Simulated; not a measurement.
**2H-TaS2 monolayer in a perpendicular field**

What dipole does a perpendicular field induce in the 2H-TaS2 monolayer? A positive field points along +c.

Program: an electronic-structure code. Level of theory: plane-wave DFT, PBE-D3(BJ), built-in PAW (set soft_1); PAW set soft_1. Results are calculated unless marked as measured.

Most raw output is cut from this account.

**1. The structure**

The cell holds 3 atoms: 2 S and 1 Ta. Cell: a = 3.340 Å, b = 3.340 Å, c = 37.988 Å, α = 90.0°, β = 90.0°, γ = 120.0°. Vacuum lies along c.

**2. Relaxation**

The starting cell is a guess, so the in-plane lattice and the atoms are relaxed first, with the slab cut off from its images along the normal.

The input, input.yaml:

```yaml
crystal:
  lattice:
    - [3.34, 0.0, 0.0]
    - [-1.67, 2.8925248486, 0.0]
    - [0.0, 0.0, 37.9879602423]
  atoms:
    - { symbol: S, position: [0.3333333333, 0.6666666667, 0.4540912408] }
    - { symbol: Ta, position: [0.0, 0.0, 0.5], spin: 1.0 }
    - { symbol: S, position: [0.3333333333, 0.6666666667, 0.5459087592] }
  periodic: [true, true, false]
magnetization:
  spin_polarized: true
kpoints:
  mp_grid: { grid: [12, 12, 1] }
hamiltonian:
  xc: pbe
  dispersion: d3bj
  pseudopotentials: { kind: paw, paw: { folder: soft_1 } }
scf:
  occupations: { method: fermi_dirac, width: 0.05 }
  convergence: { dr2_threshold: 1.0e-09 }
relax:
  f_tol: 0.004
  max_steps: 90
  cell: {}
output:
  write_potential: true
  write_density: true
  volumetric_format: npy
```

Run with:

```console
dft run input.yaml --threads 2 --pin off --max-ram 3072MiB --backend cpu --events-out ev --progress --plain --runs-dir out
```

Elapsed: 68 s, on 2 threads of Intel Xeon Platinum 8375C at 2.90GHz (Ice Lake), shared host; peak memory 0.79 GiB.

Relaxation path:

```csv
step,energy less that of the first step (eV),largest force component (eV/Å),volume (Å³)
1,0.0000,2.6491,367.00
2,-0.5287,0.2838,364.95
3,-0.5361,0.0531,361.17
4,-0.5363,0.0008,360.86
5*,-0.5361,0.0009,360.86
```

Relaxation steps marked * repeat the geometry before them on a plane-wave basis chosen anew for their cell, so energy and pressure can jump there.

Forces are held to the 12 operations that the run works with; a distortion that breaks them can't arise in this run.

```
cell as run  before  after  change
      a (Å)   3.340  3.312  -0.8 %
      b (Å)   3.340  3.312  -0.8 %
```

The atoms that moved most (Å, along periodic axes as changes of fractional coordinates times the final cell, across vacuum about the mean position):

| atom | dx | dy | dz | length |
| --- | --- | --- | --- | --- |
| S1 | 0.000 | 0.000 | 0.177 | 0.177 |
| S3 | 0.000 | 0.000 | -0.177 | 0.177 |

Final coordinates:

```xyz
3
Lattice="3.3119 0.0000 0.0000 -1.6560 2.8682 0.0000 0.0000 0.0000 37.9880" Properties=species:S:1:pos:R:3
S     0.0000    1.9121   17.4269
Ta    0.0000    0.0000   18.9940
S     0.0000    1.9121   20.5610
```

This step gave:

```
energy at zero smearing : -11741.4000 eV
```

The lattice constant a goes from 3.340 to 3.312 Å.

**3. Single point, field 0**

A sawtooth potential applies the field, turning back in the middle of the vacuum. With the dipole correction the typed value is the field outside the slab. The induced dipole is small, so the SCF threshold is tight.

The cell differs from the one that the last finished run ended in (c 37.988 → 21.134 Å).

The input, input.yaml:

```yaml
crystal:
  lattice:
    - [3.3119161858, 0.0, 0.0]
    - [-1.6559580929, 2.8682035521, 0.0]
    - [0.0, 0.0, 21.1341128421]
  atoms:
    - { symbol: S, position: [0.3333333333, 0.6666666667, 0.4258518002] }
    - { symbol: Ta, position: [0.0, 0.0, 0.5] }
    - { symbol: S, position: [0.3333333333, 0.6666666667, 0.5741481998] }
kpoints:
  mp_grid: { grid: [18, 18, 1] }
  band_path:
    path: [[0, 0, 0], [0.5, 0, 0], [0.33333333, 0.33333333, 0], [0, 0, 0]]
    npoints: 16
hamiltonian:
  xc: pbe
  dispersion: d3bj
  pseudopotentials: { kind: paw, paw: { folder: soft_1 } }
scf:
  occupations: { method: fermi_dirac, width: 0.02585 }
  convergence: { dr2_threshold: 1.0e-10 }
efield:
  axis: 3
  dipole_correction: true
  ramp_position: 0.97
  ramp_width: 0.06
  amplitude: 0
output:
  dos: { projected: true, e_range: [-6, 5] }
  write_potential: true
  write_density: true
  volumetric_format: npy
  elf: true
```

It took 9.1 s on 2 threads; peak memory 0.69 GiB.

Numbers from this step:

* energy at zero smearing: -11741.4009 eV
* work function, upper face: 5.914 eV
* dipole along the normal: -2.02e-6 e·Å

Running mean over a fixed 2.8 Å (it still follows the layers) of the planar mean; the ramp of the sawtooth is left out. Electron's electrostatic potential energy less the Fermi level against z:

| z (Å) | electron's electrostatic potential energy less the Fermi level (eV) |
| --- | --- |
| 3.0 | 5.91 |
| 3.5 | 5.91 |
| 4.0 | 5.91 |
| 4.5 | 5.91 |
| 5.0 | 5.91 |
| 5.5 | 5.91 |
| 6.0 | 5.88 |
| 6.5 | 5.75 |
| 7.0 | 5.11 |
| 7.5 | 3.21 |
| 8.0 | 0.828 |
| 8.5 | -1.38 |
| 9.0 | -4.40 |
| 9.5 | -7.81 |
| 10.0 | -9.34 |
| 10.5 | -9.37 |
| 11.0 | -9.38 |
| 11.5 | -8.48 |
| 12.0 | -5.36 |
| 12.5 | -2.07 |
| 13.0 | 0.216 |
| 13.5 | 2.58 |
| 14.0 | 4.72 |
| 14.5 | 5.67 |
| 15.0 | 5.86 |
| 15.5 | 5.90 |
| 16.0 | 5.91 |
| 16.5 | 5.91 |
| 17.0 | 5.91 |
| 17.5 | 5.91 |
| 18.0 | 5.91 |

The density of states has structure finer than the step of the table below, so its rows give means over 0.2 eV, whole bins alone (the curve runs from -6 to 1.99 eV). Peaks (eV: height): -4.10: 4.99, -3.71: 7.38, -2.94: 6.96, -2.88: 7.10, -1.53: 8.42, -1.45: 5.19, -0.10: 4.32.

Table of density of states by energy, zero at the Fermi level; means over each step:

```csv
energy (eV),density of states (states/eV a cell)
-5.8,0.222
-5.6,1.26
-5.4,1.62
-5.2,1.99
-5.0,2.83
-4.8,3.00
-4.6,1.24
-4.4,1.70
-4.2,1.88
-4.0,2.54
-3.8,5.54
-3.6,1.45
-3.4,1.10
-3.2,1.06
-3.0,2.65
-2.8,4.72
-2.6,2.10
-2.4,1.96
-2.2,2.12
-2.0,2.28
-1.8,2.93
-1.6,4.41
-1.4,3.85
-1.2,2.36
-1.0,1.99
-0.8,0
-0.6,0
-0.4,0.669
-0.2,2.82
0.0,2.52
0.2,1.45
0.4,1.04
0.6,0.778
0.8,0.461
1.0,0.214
1.2,0
```

Projected DOS per atom over height of the atomic layer and energy from the Fermi level. Layers: S Ta S from below.

Ten even steps from '_' (0.00 states/eV) to '@' (1.83 states/eV), each cell a mean:
```
______
______
______
__::__
__==__
..@@..
__==__
______
++__++
@@::@@
++--++
------
------
%%**%%
::..::
**==**
**==**
--::--
--==--
======
::::::
______
```
Columns: height of the atomic layer (Å) from 9 to 12.1; rows upwards: energy from the Fermi level (eV) from -5.96 to 1.96.

The electronic bands at the labelled points (eV, zero at the Fermi level):

```csv
point,band 9,band 10,band 11,band 12,band 13,band 14,band 15,band 16
Γ,-2.39,-1.59,-1.25,-1.25,0.99,3.32,3.32,3.39
halfway,-3.23,-2.22,-1.74,-1.27,0.01,3.11,3.17,3.70
M,-3.80,-2.89,-1.58,-1.20,-0.27,3.73,4.10,4.47
halfway,-3.73,-2.88,-2.46,-1.61,0.20,3.26,4.35,4.62
K,-3.91,-3.46,-2.73,-1.79,0.71,2.46,4.25,4.80
halfway,-3.39,-2.81,-1.96,-1.05,-0.05,2.80,3.55,3.64
Γ,-2.39,-1.59,-1.25,-1.25,0.99,3.32,3.32,3.39
```

ELF in the ca plane at fractional y = 0.667, with atoms of S within 0.2 Å of it. It is the smooth field of the valence electrons, not physical close to the nuclei.

Ten even steps from '0' (0.00) to '9' (0.94), each cell a mean:
```
00000000000000000112332232123321000000000000
00000000000000000001221232112110000000000000
00000000000000001345653211256654210000000000
00000000000000135788887312588888641000000000
00000000000000258997468523775599863100000000
00000000000001368994037523750189974200000000
00000000000001368995147523762389974100000000
00000000000000147898787423688899852100000000
00000000000000013578875212478876420000000000
```
Columns run along c (16.0 Å, from fractional 0.08 to 0.84 of the cell), rows up along a (3.3 Å). Atoms in or near the plane, at fractional coordinates: S at (0.43, 0.33), S at (0.57, 0.33).

Valence density in the ca plane at fractional y = 0.667, with atoms of S within 0.2 Å of it. It is the smooth field of the valence electrons, not physical close to the nuclei.

Ten even steps from '0' (0.0 e/Å³) to '9' (1.1 e/Å³), each cell a mean:
```
00000000000000000001122354221100000000000000
00000000000000000000112354211100000000000000
00000000000000000012232333233210000000000000
00000000000000000135764322357641000000000000
00000000000000000269897322588883100000000000
00000000000000000388378322694595100000000000
00000000000000000378687322697794100000000000
00000000000000000148986322479862000000000000
00000000000000000013443333344421000000000000
```
Columns run along c (16.0 Å, from fractional 0.08 to 0.84 of the cell), rows up along a (3.3 Å). Atoms in or near the plane, at fractional coordinates: S at (0.43, 0.33), S at (0.57, 0.33).

Electrostatic potential energy in the ca plane at fractional y = 0.667, with atoms of S within 0.2 Å of it. With pseudopotentials it is smooth inside the atoms' cores, unlike the true potential.

Ten even steps from '0' (-39 eV) to '9' (4 eV), each cell a mean:
```
99999999999999999999987655789999999999999999
99999999999999999999987645789999999999999999
99999999999999999998888766788899999999999999
99999999999999999985467777765579999999999999
99999999999999999850015888720038999999999999
99999999999999999830103888600007999999999999
99999999999999999840004888610017999999999999
99999999999999999973136888752258999999999999
99999999999999999998778767787789999999999999
```
Columns run along c (16.0 Å, from fractional 0.08 to 0.84 of the cell; values clipped at the 3rd and 97th percentile), rows up along a (3.3 Å). Atoms in or near the plane, at fractional coordinates: S at (0.43, 0.33), S at (0.57, 0.33).

The work function of the upper face is 5.91 eV.

**4. Single point, field 0.1 V/Å**

Changes to input.yaml since step 3:

```diff
@@ -24,7 +24,6 @@
   dipole_correction: true
-  ramp_position: 0.97
-  ramp_width: 0.06
-  amplitude: 0
+  ramp_position: 0.929
+  ramp_width: 0.142
+  amplitude: 0.1
 output:
-  dos: { projected: true, e_range: [-6, 5] }
   write_potential: true
@@ -32,2 +31 @@
   volumetric_format: npy
-  elf: true
```

Wall time 8.8 s (2 threads); peak memory 0.59 GiB; 17 s of CPU time.

The dipole is 0.0268 e·Å.

**5. Single point, field -0.1 V/Å**

Changes to input.yaml since step 4:

```diff
@@ -26,3 +26,3 @@
   ramp_width: 0.142
-  amplitude: 0.1
+  amplitude: -0.1
 output:
```

Run time: 8.8 s. Hardware: 2 threads; peak memory 0.59 GiB; 17 s of CPU time.

The dipole is -0.0268 e·Å.

**6. Response, atoms held**

This step: plane-wave DFT, PBE-D3(BJ), built-in PAW (set soft_1); response to a field along the normal, atoms held; PAW set soft_1.

The dipoles give the slope, and the difference of two potentials shows where the field is screened.

Numbers from this step:

```
equivalent conductor thickness p/(ε₀AE) : 5.111 Å
distance between the outer atoms        : 3.134 Å
```

Dipole of the cell against applied field:

```csv
applied field (V/Å),dipole of the cell (e·Å)
-0.1000,-0.0268
0.0000,-2.0e-6
0.1000,0.0268
```

Local field over the applied field, running mean. From the potentials at -0.1 and 0.1 V/Å; running mean over 2.5 Å. Local field over applied field against z:

```
z (Å)  local field over applied field
  4.5                           0.999
  5.0                           0.998
  5.5                           0.992
  6.0                           0.975
  6.5                           0.930
  7.0                           0.829
  7.5                           0.673
  8.0                           0.495
  8.5                           0.313
  9.0                           0.164
  9.5                          0.0825
 10.0                          0.0508
 10.5                          0.0343
 11.0                          0.0449
 11.5                          0.0712
 12.0                           0.135
 12.5                           0.268
 13.0                           0.446
 13.5                           0.626
 14.0                           0.792
 14.5                           0.909
 15.0                           0.967
 15.5                           0.989
 16.0                           0.997
 16.5                           0.999
 17.0                           1.000
```

Electrons, planar mean, per unit field. Table of induced electron density by z:

| z (Å) | induced electron density (e/Å³ per V/Å) |
| --- | --- |
| 4.11 | 1.0e-6 |
| 4.40 | 2.1e-6 |
| 4.84 | 6.5e-6 |
| 5.14 | 1.4e-5 |
| 5.58 | 4.0e-5 |
| 5.87 | 8.0e-5 |
| 6.16 | 1.6e-4 |
| 6.60 | 4.1e-4 |
| 6.90 | 7.6e-4 |
| 7.19 | 0.00134 |
| 7.63 | 0.00275 |
| 7.93 | 0.00369 |
| 8.37 | 0.00312 |
| 8.66 | 0.00136 |
| 8.95 | 6.8e-4 |
| 9.39 | 9.7e-4 |
| 9.69 | -2.6e-5 |
| 9.98 | -0.00105 |
| 10.42 | -3.6e-4 |
| 10.71 | 3.6e-4 |
| 11.15 | 0.00105 |
| 11.45 | 2.6e-5 |
| 11.74 | -9.7e-4 |
| 12.18 | -6.8e-4 |
| 12.47 | -0.00136 |
| 12.77 | -0.00312 |
| 13.21 | -0.00369 |
| 13.50 | -0.00275 |
| 13.94 | -0.00134 |
| 14.24 | -7.6e-4 |
| 14.53 | -4.1e-4 |
| 14.97 | -1.6e-4 |
| 15.26 | -8.0e-5 |
| 15.56 | -4.0e-5 |
| 16.00 | -1.4e-5 |
| 16.29 | -6.5e-6 |
| 16.73 | -2.1e-6 |
| 17.02 | -1.0e-6 |

By hand: between -0.1 and 0.1 V/Å the dipole changes by 0.05366 e·Å, a slope of 0.2683 e·Å²/V. A perfect conductor of thickness t has p = ε₀AEt, so t = 180.95 × 0.2683 / 9.499 = 5.11 Å (e/ε₀ = 180.95 V·Å, A in Å²).

The induced dipole is that of a conductor 5.11 Å thick.

**7. Outcome**

| Item | Value |
| --- | --- |
| gap without field | none |
| work function, upper face | 5.91 eV |
| equivalent conductor thickness, atoms held | 5.11 Å |

What this shows: The induced dipole equals that of a perfect conductor 5.11 Å thick, while the outer atoms lie 3.13 Å apart. There is no gap over 0.03 eV, with or without the field. The first relaxation ran with spin and lost its moment, and the later runs have none; other magnetic states were not tried. Spin-orbit coupling is left out, which matters for the bands of elements this heavy.

[Logs are printed without paths, hosts, clocks, repeated set-up lines and the standing remarks that a program may print on its own settings, such as how far it seeks lower states.]

[Hosts, paths, dates, database ids (printed as entryN), source tags and the programs' standing remarks are cut or masked in the printed files.]

[Maps of the electrostatic potential energy from the program leave out the sawtooth potential of an applied field or a dipole correction, so their vacuum need not be flat; planar profiles and work functions include it.]

[The density of states shown here was stored with 400 of the rows of the run's finer table, so its peaks can read low, often by over a quarter, or be missed, and its means over a window can be off by a tenth or more.]
